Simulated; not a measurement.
Records of electronic-structure calculations.

```cif
data_fe
_symmetry_space_group_name_H-M 'P 1'
_symmetry_Int_Tables_number 1
_cell_length_a 2.8665
_cell_length_b 2.8665
_cell_length_c 64.3640
_cell_angle_alpha 90.000
_cell_angle_beta 90.000
_cell_angle_gamma 90.000
_cell_volume 528.87
loop_
_atom_site_label
_atom_site_type_symbol
_atom_site_fract_x
_atom_site_fract_y
_atom_site_fract_z
_atom_site_occupancy
Fe1 Fe 0.00000 0.00000 0.10876 1
Fe2 Fe 0.50000 0.50000 0.13102 1
Fe3 Fe 0.00000 0.00000 0.15329 1
Fe4 Fe 0.50000 0.50000 0.17556 1
Fe5 Fe 0.00000 0.00000 0.19783 1
Fe6 Fe 0.50000 0.50000 0.22010 1
Fe7 Fe 0.00000 0.00000 0.24236 1
Fe8 Fe 0.50000 0.50000 0.26463 1
Fe9 Fe 0.00000 0.00000 0.28690 1
Fe10 Fe 0.50000 0.50000 0.30917 1
Fe11 Fe 0.00000 0.00000 0.33144 1
Fe12 Fe 0.50000 0.50000 0.35370 1
Fe13 Fe 0.00000 0.00000 0.37597 1
Fe14 Fe 0.50000 0.50000 0.39824 1
Fe15 Fe 0.00000 0.00000 0.42051 1
Fe16 Fe 0.50000 0.50000 0.44277 1
Fe17 Fe 0.00000 0.00000 0.46504 1
Fe18 Fe 0.00000 0.00000 0.53496 1
Fe19 Fe 0.50000 0.50000 0.55723 1
Fe20 Fe 0.00000 0.00000 0.57949 1
Fe21 Fe 0.50000 0.50000 0.60176 1
Fe22 Fe 0.00000 0.00000 0.62403 1
Fe23 Fe 0.50000 0.50000 0.64630 1
Fe24 Fe 0.00000 0.00000 0.66856 1
Fe25 Fe 0.50000 0.50000 0.69083 1
Fe26 Fe 0.00000 0.00000 0.71310 1
Fe27 Fe 0.50000 0.50000 0.73537 1
Fe28 Fe 0.00000 0.00000 0.75764 1
Fe29 Fe 0.50000 0.50000 0.77990 1
Fe30 Fe 0.00000 0.00000 0.80217 1
Fe31 Fe 0.50000 0.50000 0.82444 1
Fe32 Fe 0.00000 0.00000 0.84671 1
Fe33 Fe 0.50000 0.50000 0.86898 1
Fe34 Fe 0.00000 0.00000 0.89124 1
_calc_subject 'Fe(100) / 4.5 Å vacuum / Fe(100): current against voltage'
_calc_method 'plane-wave DFT, PBE, PAW files, collinear spin; density and current solved under bias between two reservoirs (Landauer), atoms on ideal sites; PAW set soft_1'
_calc_program 'unnamed code'
_calc_settings_of_one_run 'cutoff 420 eV, 7×7×1 k-mesh, Fermi-Dirac occupations, smearing width 0.1 eV, left face Fe(100), right face Fe(100), gap 4.5 A, plane to plane, alignment parallel, PAW set soft 1, starting moments on Fe, summing to 102 μB'
_calc_cost '2 runs, 2.4 h in all on 4 threads of Arm Neoverse V1, shared host (the runs of this entry)'
_calc_notes 'The run is spin-polarised, with a total moment of 80.51 μB a cell (absolute 84.50). The program’s warnings: xc potential rough in thin density. On every other k-point the current differs by up to 4.2 % (at 1 V), a sign, though no proof, that the mesh serves. One magnetic start was tried for each arrangement, and the two spins conduct in parallel without mixing.'
_calc_conductance_at_0_v '1.2e14 S/m²'
_calc_current_density_at_0p2_v '2.33e13 A/m²'
_calc_current_density_at_0p5_v '5.76e13 A/m²'
_calc_current_density_at_1_v '1.11e14 A/m²'
_calc_voltage_drop_at_1_v '0.933 V'
```

[Logs are printed without paths, hosts, clocks, repeated set-up lines and the standing remarks that a program may print on its own settings, such as how far it seeks lower states.]

[Hosts, paths, dates, database ids (printed as entryN), source tags and the programs' standing remarks are cut or masked in the printed files.]
